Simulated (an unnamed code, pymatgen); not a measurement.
# Indexing a powder pattern

Radiation: neutrons of λ = 1.622 Å. One phase. It contains La and Rb. Its calculated density is 2.79 g/cm³.

Calculated pattern (pymatgen): kinematic powder neutron diffraction, constant wavelength, bound coherent scattering lengths of natural elements, Lorentz factor 1/(sin² θ cos θ), nuclear scattering alone, no thermal factor. Listed are the 25 strongest lines between 5° and 70°.

```csv
2θ (°),d (Å),I
14.261,6.5333,0.8
24.832,3.7720,100.0
25.021,3.7439,2.3
28.750,3.2667,0.2
28.915,3.2484,69.9
35.541,2.6572,7.1
38.346,2.4694,0.2
38.475,2.4614,41.2
43.727,2.1778,35.1
46.336,2.0614,59.3
50.936,1.8860,27.0
51.039,1.8825,3.8
51.346,1.8720,8.9
53.175,1.8120,0.1
53.573,1.7995,0.1
57.565,1.6844,3.1
57.849,1.6768,44.1
59.542,1.6333,0.1
59.634,1.6310,39.4
59.911,1.6242,0.1
65.515,1.4988,0.1
65.602,1.4971,17.1
65.865,1.4918,0.2
69.340,1.4257,33.9
69.681,1.4196,33.7
```

Find the lattice, the cell and the symmetry.

The lines index on hexagonal axes, where 1/d² = 4(h² + hk + k²)/(3a²) + l²/c². Least squares over the listed lines gives 4/(3a²) = 0.023428 and 1/c² = 0.071342 Å⁻².

| 2θ (°) | 1/d² obs | hkl | 1/d² calc |
| --- | --- | --- | --- |
| 14.261 | 0.02343 | 100 | 0.02343 |
| 24.832 | 0.07029 | 110 | 0.07028 |
| 25.021 | 0.07134 | 001 | 0.07134 |
| 28.750 | 0.09371 | 200 | 0.09371 |
| 28.915 | 0.09477 | 101 | 0.09477 |
| 35.541 | 0.14163 | 111 | 0.14163 |
| 38.346 | 0.16399 | 210 | 0.16399 |
| 38.475 | 0.16506 | 201 | 0.16505 |
| 43.727 | 0.21085 | 300 | 0.21085 |
| 46.336 | 0.23534 | 211 | 0.23534 |
| 50.936 | 0.28113 | 220 | 0.28113 |
| 51.039 | 0.28219 | 301 | 0.28219 |
| 51.346 | 0.28537 | 002 | 0.28537 |
| 53.175 | 0.30456 | 310 | 0.30456 |
| 53.573 | 0.30879 | 102 | 0.30880 |
| 57.565 | 0.35247 | 221 | 0.35248 |
| 57.849 | 0.35566 | 112 | 0.35565 |
| 59.542 | 0.37485 | 400 | 0.37484 |

(The table shows the first 18 lines; the rest index alike.) Cell: a = 7.5440 Å, c = 3.7439 Å; volume 184.5 Å³.

In the true structure no condition holds for general hkl: the lattice is primitive. The space group sets no further condition on zones or rows. Absences alone leave P3, P-3, P312, P321, P3m1, P31m, P-31m, P-3m1, P6, P-6, P6/m, P622, P6mm, P-6m2, P-62m and P6/mmm; intensities must choose among them.

The cell's mass is ρV/1.6605 = 310 u, which 1 × Rb2La (309.84 u each) matches.

Structure used (Rb2La, P6/mmm (no. 191)):

| site | atom | x | y | z |
| --- | --- | --- | --- | --- |
| 1a | La | 0 | 0 | 0 |
| 2d | Rb | 2/3 | 1/3 | 1/2 |

A made-up structure: cell and coordinates come from a r2SCAN relaxation of a made-up starting structure.

Measured cost of the runs behind these results (Rb2La), all on 4 threads of Intel Xeon Platinum 8488C (Sapphire Rapids), shared host:

| program | run | level | atoms | k-mesh | cutoff | wall time |
| --- | --- | --- | --- | --- | --- | --- |
| pymatgen | neutron powder pattern | – | – | – | – | 1.5 s |
| unnamed code | cell relaxation | r2SCAN | 3 | 5×5×5 | 500 eV | 38 s |

[Logs are printed without paths, hosts, clocks, repeated set-up lines and the standing remarks that a program may print on its own settings, such as how far it seeks lower states.]

[A formula made up here can match a known compound.]
